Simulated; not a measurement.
# Resistivity from frozen vibrations: Cu(111) with 4 thermally displaced layers, 2x2, part 2 of 2

Wanted: the phonon-limited resistivity of Cu at 80 K by the Landauer route. The measured value for the pure metal at this temperature is 0.215 µΩ cm (CRC Handbook of Chemistry and Physics, 84th ed., 2003, Electrical Resistivity of Pure Metals).

unnamed code; plane-wave DFT, PBE, PAW files; ballistic transport by layer matching (Landauer), zero bias; PAW set soft_1.

So far. Step 2 (With 4 displaced layers): Over the solved energies the transmission per spin lies between 3.18 and 3.18, out of 3.21 channels of the lead on average (up to 3.21).

### 3. With 8 displaced layers

Each atom of 8 layers is moved at random, by amounts drawn from a normal law 0.0473 Å wide in each direction from the Debye model (343 K) at 80 K. A fresh draw is used; the growth of the resistance with length is what counts.

System of this step: Cu(111) with 8 thermally displaced layers, 2x2. The cell holds 56 atoms: 56 Cu. Cell: a = 5.112 Å, b = 5.112 Å, c = 29.257 Å, α = 87.5°, β = 92.5°, γ = 120.0°. It derives from Cu. Regions: lead, 24 atoms (24 Cu); scattering region, 32 atoms (32 Cu). The structure is stacked along c, and the current runs across the ab planes.

File input.yaml:

```yaml
crystal:
  lattice:
    - [5.1123254594, 0.0, 0.0]
    - [-2.5561627297, 4.4274037203, 0.0]
    - [-1.2780813649, 0.73790062, 29.2193738075]
  atoms:
    - { symbol: Cu, position: [0.005952381, 0.994047619, 0.0357142857] }
    - { symbol: Cu, position: [0.005952381, 0.494047619, 0.0357142857] }
    - { symbol: Cu, position: [0.505952381, 0.994047619, 0.0357142857] }
    - { symbol: Cu, position: [0.505952381, 0.494047619, 0.0357142857] }
    - { symbol: Cu, position: [0.1845238095, 0.3154761905, 0.1071428571] }
    - { symbol: Cu, position: [0.1845238095, 0.8154761905, 0.1071428571] }
    - { symbol: Cu, position: [0.6845238095, 0.3154761905, 0.1071428571] }
    - { symbol: Cu, position: [0.6845238095, 0.8154761905, 0.1071428571] }
    - { symbol: Cu, position: [0.3630952381, 0.1369047619, 0.1785714286] }
    - { symbol: Cu, position: [0.3630952381, 0.6369047619, 0.1785714286] }
    - { symbol: Cu, position: [0.8630952381, 0.1369047619, 0.1785714286] }
    - { symbol: Cu, position: [0.8630952381, 0.6369047619, 0.1785714286] }
    - { symbol: Cu, position: [0.0654717294, 0.9722954053, 0.2505788813] }
    - { symbol: Cu, position: [0.0306336243, 0.458108493, 0.2510633517] }
    - { symbol: Cu, position: [0.5319671697, 0.9624411679, 0.250696289] }
    - { symbol: Cu, position: [0.5416027527, 0.4458536652, 0.2489281806] }
    - { symbol: Cu, position: [0.2104145693, 0.2667870712, 0.3242459827] }
    - { symbol: Cu, position: [0.2173355656, 0.7833484189, 0.3210097381] }
    - { symbol: Cu, position: [0.7421260449, 0.2937056739, 0.3224544699] }
    - { symbol: Cu, position: [0.7003009492, 0.7801335268, 0.3225359997] }
    - { symbol: Cu, position: [0.4052932167, 0.0940931268, 0.3958084192] }
    - { symbol: Cu, position: [0.3833016821, 0.5938662641, 0.3943717278] }
    - { symbol: Cu, position: [0.9100174179, 0.1225453008, 0.3931625044] }
    - { symbol: Cu, position: [0.8906348319, 0.597448867, 0.3910897149] }
    - { symbol: Cu, position: [0.0690788181, 0.9292012965, 0.465227081] }
    - { symbol: Cu, position: [0.0857884186, 0.4140962584, 0.4670217142] }
    - { symbol: Cu, position: [0.5830187844, 0.9395664204, 0.463584692] }
    - { symbol: Cu, position: [0.5721855096, 0.4250108146, 0.465956452] }
    - { symbol: Cu, position: [0.2539512324, 0.238150357, 0.533541791] }
    - { symbol: Cu, position: [0.2459313307, 0.7491541463, 0.5373174133] }
    - { symbol: Cu, position: [0.7489245353, 0.2323268919, 0.5371284309] }
    - { symbol: Cu, position: [0.7404549357, 0.7362572176, 0.5367202044] }
    - { symbol: Cu, position: [0.4156004253, 0.0697635315, 0.606200721] }
    - { symbol: Cu, position: [0.4351854435, 0.564612372, 0.6074702401] }
    - { symbol: Cu, position: [0.9372804674, 0.0569855488, 0.6094445501] }
    - { symbol: Cu, position: [0.9460701469, 0.5741812797, 0.6090296925] }
    - { symbol: Cu, position: [0.1249186676, 0.895907615, 0.6786938744] }
    - { symbol: Cu, position: [0.0989567844, 0.3856688623, 0.6773249762] }
    - { symbol: Cu, position: [0.6011516266, 0.889821129, 0.6776504977] }
    - { symbol: Cu, position: [0.5980590252, 0.3756825434, 0.679006208] }
    - { symbol: Cu, position: [0.3020520314, 0.2224742536, 0.7499774612] }
    - { symbol: Cu, position: [0.3091175462, 0.7230131389, 0.7518630272] }
    - { symbol: Cu, position: [0.7764280275, 0.2213763636, 0.7505501132] }
    - { symbol: Cu, position: [0.7976774427, 0.7121984496, 0.7506199863] }
    - { symbol: Cu, position: [0.4702380952, 0.0297619048, 0.8214285714] }
    - { symbol: Cu, position: [0.4702380952, 0.5297619048, 0.8214285714] }
    - { symbol: Cu, position: [0.9702380952, 0.0297619048, 0.8214285714] }
    - { symbol: Cu, position: [0.9702380952, 0.5297619048, 0.8214285714] }
    - { symbol: Cu, position: [0.1488095238, 0.8511904762, 0.8928571429] }
    - { symbol: Cu, position: [0.1488095238, 0.3511904762, 0.8928571429] }
    - { symbol: Cu, position: [0.6488095238, 0.8511904762, 0.8928571429] }
    - { symbol: Cu, position: [0.6488095238, 0.3511904762, 0.8928571429] }
    - { symbol: Cu, position: [0.3273809524, 0.1726190476, 0.9642857143] }
    - { symbol: Cu, position: [0.3273809524, 0.6726190476, 0.9642857143] }
    - { symbol: Cu, position: [0.8273809524, 0.1726190476, 0.9642857143] }
    - { symbol: Cu, position: [0.8273809524, 0.6726190476, 0.9642857143] }
kpoints:
  mp_grid: { grid: [5, 5, 1] }
hamiltonian:
  xc: pbe
  pseudopotentials: { kind: paw, paw: { folder: soft_1 } }
scf:
  occupations: { method: fermi_dirac, width: 0.1 }
output:
  transmission:
    leads: [[0, 4]]
    kmesh: [10, 10]
    e_range: [-0.05, 0.05]
    de: 0.05
  write_potential: true
  write_density: true
  volumetric_format: npy
```

Started as:

```
$ dft run input.yaml --threads 8 --pin off --max-ram 15360MiB --backend cpu --events-out ev --progress --plain --runs-dir out
```

Numbers of over 12 decimals in the logs are rounded to 6 here.

Log:

```text
[...]
Crystal: 56 atoms, lattice volume = 661.361 Å³
Basis set: ecut = 420 eV, 12983 PW (Γ)
Bands: 639, of which v1, the nominal top of the filled ones, is band 532 counted from 1 (531 counted from 0)
Symmetry: 1 space group operations
[...]
k-points: 13 of 25 (time reversal used)
[...]
SCF iter   1: F=—  HF=-371060.655895 eV  |F-HF|=—  |Δ(HF+E_count)|=         —  Δρ=2.67e-1  dr2=2.83e2  ethr=3.10e-3  ⟨swp⟩=4.9  Hψ=25578  notcnv=0  defer=22
[...]
SCF iter  12: F=-371009.427712 eV  HF=-371009.427712 eV  |F-HF|=1.30e-8  |Δ(HF+E_count)|=   1.06e-8  Δρ=9.14e-7  dr2=1.67e-8  ethr=9.40e-12  ⟨swp⟩=7.0  Hψ=28800  notcnv=0
SCF 1 converged in 12 iterations: F = -371009.427712 eV  dr2 = 1.67e-8
[...]
transmission: 236 of 2288 steps passed
transmission: 460 of 2288 steps passed
[...]
transmission: 2288 of 2288 steps passed
SCF converged after 12 iterations
Free energy (F): -371009.427712 eV
[...]
Internal energy: -371008.713798 eV  (E = F + TS)
E sigma→0 (E₀):  -371009.070755 eV
Entropy (-TS):   -0.713913 eV (-12.748 meV/atom)
Fermi energy:    16.339653 eV
[...]
--- Band table (eV; the first three rows and the last of 13) ---
  k-point 0: bands = [... 528 lower, 16.3189, 16.6222, 16.6358, 16.8786, 16.8963, 16.9038, 16.9166, 17.1081, ... 103 higher]
  k-point 1: bands = [... 528 lower, 16.0800, 16.2013, 16.2236, 16.2278, 16.3229, 16.4129, 16.4463, 16.5204, ... 103 higher]
  k-point 2: bands = [... 528 lower, 16.0988, 16.1479, 16.1740, 16.2764, 16.3178, 16.4217, 16.5839, 16.6043, ... 103 higher]
  k-point 12: bands = [... 528 lower, 15.6394, 15.7133, 16.0282, 16.3883, 16.5218, 16.7633, 16.7926, 16.9681, ... 103 higher]
--- Transmission ---
  basis      : 199 plane waves across, 44 finite elements along
  points     : 52, standing for a mesh of 10 x 10
[...]
channels       : 3.210000e0 a spin
[...]
junction   : crystal 0 to crystal 0, 0.70 to 27.83 Å
    transmission   : 3.145706e0 a spin
[...]
```

The job ended after 3.3 min (8 threads of Intel Xeon 6975P-C (Granite Rapids), shared host; peak memory 7.9 GiB; 23 min of CPU time).

Numbers from this step:

```
free energy                                   : -371009.4277 eV
energy at zero smearing                       : -371009.0708 eV
transmission per spin nearest the Fermi level : 3.146
step of the lead's potential                  : 1.6 meV
```

Per spin. Transmission, zone mean against energy, zero at the Fermi level:

| energy (eV) | transmission, zone mean |
| --- | --- |
| -0.0500 | 3.12 |
| 0.0000 | 3.15 |
| 0.0500 | 3.15 |

Over the solved energies the transmission per spin lies between 3.12 and 3.15, out of 3.21 channels of the lead on average (up to 3.21).

### 4. With 12 displaced layers

Each atom of 12 layers is moved at random, by amounts drawn from a normal law 0.0473 Å wide in each direction from the Debye model (343 K) at 80 K. A fresh draw is used; the growth of the resistance with length is what counts.

System of this step: Cu(111) with 12 thermally displaced layers, 2x2. The cell holds 72 atoms: 72 Cu. Its edges and angles: a = 5.112 Å, b = 5.112 Å, c = 37.568 Å, α = 90.0°, β = 90.0°, γ = 120.0°. It derives from Cu. Regions: lead, 24 atoms (24 Cu); scattering region, 48 atoms (48 Cu). The structure is stacked along c, and the current runs across the ab planes.

File input.yaml:

```yaml
crystal:
  lattice:
    - [5.1123254594, 0.0, 0.0]
    - [-2.5561627297, 4.4274037203, 0.0]
    - [0.0, 0.0, 37.567766324]
  atoms:
    - { symbol: Cu, position: [0.0, 0.0, 0.0277777778] }
    - { symbol: Cu, position: [0.0, 0.5, 0.0277777778] }
    - { symbol: Cu, position: [0.5, 0.0, 0.0277777778] }
    - { symbol: Cu, position: [0.5, 0.5, 0.0277777778] }
    - { symbol: Cu, position: [0.1666666667, 0.3333333333, 0.0833333333] }
    - { symbol: Cu, position: [0.1666666667, 0.8333333333, 0.0833333333] }
    - { symbol: Cu, position: [0.6666666667, 0.3333333333, 0.0833333333] }
    - { symbol: Cu, position: [0.6666666667, 0.8333333333, 0.0833333333] }
    - { symbol: Cu, position: [0.3333333333, 0.1666666667, 0.1388888889] }
    - { symbol: Cu, position: [0.3333333333, 0.6666666667, 0.1388888889] }
    - { symbol: Cu, position: [0.8333333333, 0.1666666667, 0.1388888889] }
    - { symbol: Cu, position: [0.8333333333, 0.6666666667, 0.1388888889] }
    - { symbol: Cu, position: [0.0010386919, 0.9961631914, 0.1920486941] }
    - { symbol: Cu, position: [0.9946957062, 0.4914080497, 0.1958052742] }
    - { symbol: Cu, position: [0.4977728152, 0.0008923575, 0.1933740795] }
    - { symbol: Cu, position: [0.4952110775, 0.4998767108, 0.192573114] }
    - { symbol: Cu, position: [0.1688834113, 0.3321994134, 0.2485061864] }
    - { symbol: Cu, position: [0.1472064137, 0.8388178969, 0.2496250926] }
    - { symbol: Cu, position: [0.6604976614, 0.3308088237, 0.2522884634] }
    - { symbol: Cu, position: [0.6666685987, 0.8342592994, 0.2481265307] }
    - { symbol: Cu, position: [0.3534881945, 0.176474678, 0.3068997195] }
    - { symbol: Cu, position: [0.3386742336, 0.6764657711, 0.3060228881] }
    - { symbol: Cu, position: [0.8381966831, 0.1650397132, 0.3036986971] }
    - { symbol: Cu, position: [0.8325159084, 0.6459818114, 0.3052532745] }
    - { symbol: Cu, position: [0.9925324325, 0.9888517514, 0.3618835463] }
    - { symbol: Cu, position: [0.9958102965, 0.4953298467, 0.3617660269] }
    - { symbol: Cu, position: [0.5030120389, 0.0148482941, 0.3615538872] }
    - { symbol: Cu, position: [0.4852165206, 0.47921567, 0.3594635554] }
    - { symbol: Cu, position: [0.1764579273, 0.3327923723, 0.4163099753] }
    - { symbol: Cu, position: [0.1750238755, 0.8196217223, 0.4159288334] }
    - { symbol: Cu, position: [0.6654255036, 0.3396013203, 0.4158307205] }
    - { symbol: Cu, position: [0.652408142, 0.8161741729, 0.417585528] }
    - { symbol: Cu, position: [0.3382502184, 0.1615741656, 0.4724280039] }
    - { symbol: Cu, position: [0.318844322, 0.6616229507, 0.4739582157] }
    - { symbol: Cu, position: [0.8469388857, 0.1913646156, 0.4712304878] }
    - { symbol: Cu, position: [0.8376605471, 0.6645766956, 0.4729350604] }
    - { symbol: Cu, position: [0.9969336144, 0.9940007525, 0.5266847222] }
    - { symbol: Cu, position: [0.0279715659, 0.4991731758, 0.5252371142] }
    - { symbol: Cu, position: [0.4976194844, 0.0072482926, 0.5271478487] }
    - { symbol: Cu, position: [0.517952692, 0.5107157084, 0.5275858559] }
    - { symbol: Cu, position: [0.1569242547, 0.3225919396, 0.5824514896] }
    - { symbol: Cu, position: [0.1594660363, 0.8462084148, 0.5853373569] }
    - { symbol: Cu, position: [0.648721363, 0.3207010588, 0.5811052968] }
    - { symbol: Cu, position: [0.6411399469, 0.8001263734, 0.5818942481] }
    - { symbol: Cu, position: [0.3434923792, 0.1629714029, 0.6399655257] }
    - { symbol: Cu, position: [0.3382173489, 0.6854883245, 0.6391398711] }
    - { symbol: Cu, position: [0.8434396013, 0.1939522599, 0.6384801073] }
    - { symbol: Cu, position: [0.823106619, 0.6688250989, 0.6388399631] }
    - { symbol: Cu, position: [0.0049457311, 0.9901476682, 0.6954582565] }
    - { symbol: Cu, position: [0.0043258247, 0.4928623757, 0.6946501053] }
    - { symbol: Cu, position: [0.5048474311, 0.0250768541, 0.6935573434] }
    - { symbol: Cu, position: [0.4901085526, 0.4886061162, 0.6940083881] }
    - { symbol: Cu, position: [0.1707161272, 0.3415410534, 0.7492308864] }
    - { symbol: Cu, position: [0.1573756093, 0.8181909619, 0.7489576081] }
    - { symbol: Cu, position: [0.697745064, 0.3444642966, 0.7490155332] }
    - { symbol: Cu, position: [0.6490706885, 0.8229042839, 0.7499726731] }
    - { symbol: Cu, position: [0.3296762051, 0.1587093992, 0.8039346816] }
    - { symbol: Cu, position: [0.3489158072, 0.6714952161, 0.8050836609] }
    - { symbol: Cu, position: [0.8284601209, 0.1610059486, 0.8018566171] }
    - { symbol: Cu, position: [0.8286820181, 0.6552224713, 0.8042923369] }
    - { symbol: Cu, position: [0.0, 0.0, 0.8611111111] }
    - { symbol: Cu, position: [0.0, 0.5, 0.8611111111] }
    - { symbol: Cu, position: [0.5, 0.0, 0.8611111111] }
    - { symbol: Cu, position: [0.5, 0.5, 0.8611111111] }
    - { symbol: Cu, position: [0.1666666667, 0.3333333333, 0.9166666667] }
    - { symbol: Cu, position: [0.1666666667, 0.8333333333, 0.9166666667] }
    - { symbol: Cu, position: [0.6666666667, 0.3333333333, 0.9166666667] }
    - { symbol: Cu, position: [0.6666666667, 0.8333333333, 0.9166666667] }
    - { symbol: Cu, position: [0.3333333333, 0.1666666667, 0.9722222222] }
    - { symbol: Cu, position: [0.3333333333, 0.6666666667, 0.9722222222] }
    - { symbol: Cu, position: [0.8333333333, 0.1666666667, 0.9722222222] }
    - { symbol: Cu, position: [0.8333333333, 0.6666666667, 0.9722222222] }
kpoints:
  mp_grid: { grid: [5, 5, 1] }
hamiltonian:
  xc: pbe
  pseudopotentials: { kind: paw, paw: { folder: soft_1 } }
scf:
  occupations: { method: fermi_dirac, width: 0.1 }
output:
  transmission:
    leads: [[0, 4]]
    kmesh: [10, 10]
    e_range: [-0.05, 0.05]
    de: 0.05
  write_potential: true
  write_density: true
  volumetric_format: npy
```

Log:

```text
[...]
Crystal: 72 atoms, lattice volume = 850.321 Å³
Basis set: ecut = 420 eV, 16727 PW (Γ)
Bands: 821, of which v1, the nominal top of the filled ones, is band 684 counted from 1 (683 counted from 0)
Symmetry: 1 space group operations
[...]
k-points: 13 of 25 (time reversal used)
[...]
SCF iter   1: F=—  HF=-477077.639206 eV  |F-HF|=—  |Δ(HF+E_count)|=         —  Δρ=2.67e-1  dr2=3.64e2  ethr=3.10e-3  ⟨swp⟩=4.9  Hψ=31947  notcnv=0  defer=132
[...]
SCF iter  13: F=-477011.940786 eV  HF=-477011.940786 eV  |F-HF|=1.19e-8  |Δ(HF+E_count)|=   8.56e-9  Δρ=6.48e-7  dr2=1.40e-8  ethr=7.31e-12  ⟨swp⟩=7.1  Hψ=37335  notcnv=0
SCF 1 converged in 13 iterations: F = -477011.940786 eV  dr2 = 1.40e-8
[...]
transmission: 304 of 3016 steps passed
transmission: 608 of 3016 steps passed
[...]
transmission: 3016 of 3016 steps passed
SCF converged after 13 iterations
Free energy (F): -477011.940786 eV
[...]
Internal energy: -477011.100476 eV  (E = F + TS)
E sigma→0 (E₀):  -477011.520631 eV
Entropy (-TS):   -0.840309 eV (-11.671 meV/atom)
Fermi energy:    16.320199 eV
[...]
--- Band table (eV; the first three rows and the last of 13) ---
  k-point 0: bands = [... 680 lower, 16.3591, 16.7814, 16.7971, 16.8094, 16.8178, 16.8338, 16.8495, 17.1117, ... 133 higher]
  k-point 1: bands = [... 680 lower, 15.9965, 16.1575, 16.1661, 16.3247, 16.3355, 16.4388, 16.4660, 16.4861, ... 133 higher]
  k-point 2: bands = [... 680 lower, 16.1318, 16.1425, 16.2246, 16.2406, 16.3268, 16.3431, 16.3815, 16.4583, ... 133 higher]
  k-point 12: bands = [... 680 lower, 15.8405, 15.9780, 15.9833, 16.3344, 16.3411, 16.8140, 16.8212, 16.9515, ... 133 higher]
--- Transmission ---
  basis      : 199 plane waves across, 58 finite elements along
  points     : 52, standing for a mesh of 10 x 10
[...]
channels       : 3.170000e0 a spin
[...]
junction   : crystal 0 to crystal 0, 0.70 to 36.18 Å
    transmission   : 3.037362e0 a spin
[...]
```

Elapsed: 6.1 min, on 8 threads; peak memory 7.4 GiB; 43 min of CPU time.

This step gave:

```yaml
free_energy: -477011.9408 eV
energy_at_zero_smearing: -477011.5206 eV
fermi_energy: 16.32 eV
transmission_per_spin_nearest_the_fermi_level: 3.037
open_channels_per_spin_nearest_the_fermi_level: 3.17
step_of_the_lead_s_potential: 3.8 meV
```

Per spin. The transmission, zone mean by energy, zero at the Fermi level:

| energy (eV) | transmission, zone mean |
| --- | --- |
| -0.0500 | 3.06 |
| 0.0000 | 3.04 |
| 0.0500 | 3.08 |

Over the solved energies the transmission per spin lies between 3.04 and 3.08, out of 3.20 channels of the lead on average (up to 3.21).

### 5. The fit

This step: plane-wave DFT, PBE, PAW files; ballistic transport by layer matching (Landauer), zero bias; resistivity from the slope of the area resistance; PAW set soft_1.

This step gave:

```yaml
resistivity: 1.906 µΩ cm
intercept: -0.008698 fΩ m²
scatter_about_the_fit: 0.002254 fΩ m²
```

Resistance, by row:

| run | length (Å) | T | channels N | RA (fΩ m²) |
| --- | --- | --- | --- | --- |
| n4 | 8.348 | 3.179 | 3.21 | 0.008807 |
| n8 | 16.7 | 3.141 | 3.21 | 0.01994 |
| n12 | 25.05 | 3.061 | 3.197 | 0.04063 |

Table of area resistance by length of the displaced region:

| length of the displaced region (Å) | area resistance (fΩ m²) |
| --- | --- |
| 8.35 | 0.00881 |
| 16.70 | 0.0199 |
| 25.05 | 0.0406 |

The area resistance goes from 0.0088 to 0.041 fΩ m² between 8.3 and 25.0 Å, a slope of 1.9 µΩ cm.

By hand from the end points: (0.04063 − 0.008807) fΩ m² / (25.05 − 8.35) Å = 1.9 µΩ cm, since 1 fΩ m² per Å is 1000 µΩ cm.

### 6. Results

* resistivity from the slope: 1.91 µΩ cm
* area resistance over 8.35 Å: 0.00881 fΩ m²
* area resistance over 16.7 Å: 0.0199 fΩ m²
* area resistance over 25.0 Å: 0.0406 fΩ m²

The slope gives 1.9 µΩ cm. The points scatter by 0.0023 fΩ m² about the line, with one random draw a length in a 2x2 cell, so the slope is a rough value. The mean square of the displacements drawn is 0.78, 0.99 and 1.2 of the nominal one at the three lengths; with each resistance scaled back by that, the slope is 1.4 µΩ cm, the value used below. Read with a model of isotropic scattering on a spherical Fermi surface and the lead's 1.1×10¹⁵ S/m², this slope means a mean free path near 616 Å; over these lengths the model's slope is 1.25 times its bulk resistivity, which would be 1.1 µΩ cm. This far under the Debye temperature the model doesn't describe a real metal: frozen displacements count zero-point motion as scattering and turn electrons through all angles, while in the metal the short-wave phonons freeze out. The measured value is 0.215 µΩ cm (CRC Handbook of Chemistry and Physics, 84th ed., 2003, Electrical Resistivity of Pure Metals); the scaled slope is 6.5 times that and the corrected value 5.2: clearly high.

[Logs are printed without paths, hosts, clocks, repeated set-up lines and the standing remarks that a program may print on its own settings, such as how far it seeks lower states.]

[Hosts, paths, dates, database ids (printed as entryN), source tags and the programs' standing remarks are cut or masked in the printed files.]
